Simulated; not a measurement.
```xyz
7
Lattice="2.687 0.000 0.000 0.000 2.687 0.000 0.000 0.000 29.400" Properties=species:S:1:pos:R:3 subject="Work function of Rh(100): what the settings cost and change" method="plane-wave DFT, PBE, built-in PAW" program="unnamed code" settings_of_one_run="metal Rh, face 100, setting cutoff 200 eV" cost="13 runs, 16 min in all on 2 threads of Arm Neoverse N1, shared host (the runs of this entry)" notes="The program’s warnings: cutoff below recommended, vacuum density over bound and xc potential rough in thin density. Against the finest mesh, 22 points along a, the coarser ones are off by -0.23 (3), +0.07 (5) and -0.00 (10) eV. The program marks the value as in doubt in “cutoff 200 eV”. The ladder’s slabs use the tabulated experimental lattice constant (two decimals; a low-temperature value for the alkali metals)." work_function_cutoff_200_ev="5.731 eV" work_function_cutoff_420_ev="5.055 eV" work_function_cutoff_600_ev="5.055 eV" work_function_mesh_3x3="4.830 eV"
Rh    0.000    0.000    9.000
Rh    1.344    1.344   10.900
Rh    0.000    0.000   12.800
Rh    1.344    1.344   14.700
Rh    0.000    0.000   16.600
Rh    1.344    1.344   18.500
Rh    0.000    0.000   20.400
```

[Logs are printed without paths, hosts, clocks, repeated set-up lines and the standing remarks that a program may print on its own settings, such as how far it seeks lower states.]

[Hosts, paths, dates, database ids (printed as entryN), source tags and the programs' standing remarks are cut or masked in the printed files.]

[Maps of the electrostatic potential energy from the program leave out the sawtooth potential of an applied field or a dipole correction, so their vacuum need not be flat; planar profiles and work functions include it.]
